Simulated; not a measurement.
Records of electronic-structure calculations.

### Zr2NOS MXene bilayer (like faces together) in a perpendicular field

The cell holds 10 atoms: 2 S, 4 Zr, 2 N and 2 O. Cell: a = 3.325 Å, b = 3.325 Å, c = 29.832 Å, α = 90.0°, β = 90.0°, γ = 120.0°. Regions: layer 1: Zr2NOS MXene, 5 atoms (1 S, 2 Zr, 1 N and 1 O); layer 2: Zr2NOS MXene, 5 atoms (1 S, 2 Zr, 1 N and 1 O). Vacuum lies along c.

```xyz
10
Lattice="3.3248 0.0000 0.0000 -1.6624 2.8794 0.0000 0.0000 0.0000 29.8317" Properties=species:S:1:pos:R:3
S     0.0000    1.9196    9.0000
Zr    1.6624    0.9598   10.5939
N     0.0000    0.0000   11.9145
Zr    0.0000    1.9196   13.1509
O     1.6624    0.9598   14.1721
S     1.6624    0.9598   20.8317
Zr    0.0000    0.0000   19.2488
N     0.0000    1.9196   17.9186
Zr    1.6624    0.9598   16.5724
O     0.0000    0.0000   15.8637
```

* method: plane-wave DFT, PBEsol-D3(BJ), built-in PAW (and 1 further level or step)
* program: unnamed code
* settings of one run: cutoff 420 eV, 18×18×1 k-mesh, smearing width 0.05 eV, 2 layers, stack Zr2NOS MXene bilayer (like faces together), PAW set soft 2
* cost: 9 runs, 18 min in all on 4 threads of Arm Neoverse V1, shared host (the runs of this entry)
* notes: The program’s warnings: xc potential rough in thin density. There is no gap over 0.03 eV, with or without the field. The first relaxation ran with spin and lost its moment, and the later runs have none; other magnetic states were not tried. Spin-orbit coupling is left out. The MXene’s terminations sit over the metal atoms of its far layer; the site over carbon or nitrogen, which some compounds prefer, was not run.
* gap without field: none
* work function, upper face: 5.62 eV
* step between the vacuum levels: -0.258 eV
* equivalent conductor thickness, atoms held: 13.7 Å

The induced dipole equals that of a perfect conductor 13.68 Å thick, while the outer atoms lie 11.83 Å apart. The two faces differ: the vacuum level above lies 0.26 eV lower than the one below.

[Logs are printed without paths, hosts, clocks, repeated set-up lines and the standing remarks that a program may print on its own settings, such as how far it seeks lower states.]

[Hosts, paths, dates, database ids (printed as entryN), source tags and the programs' standing remarks are cut or masked in the printed files.]

[Maps of the electrostatic potential energy from the program leave out the sawtooth potential of an applied field or a dipole correction, so their vacuum need not be flat; planar profiles and work functions include it.]
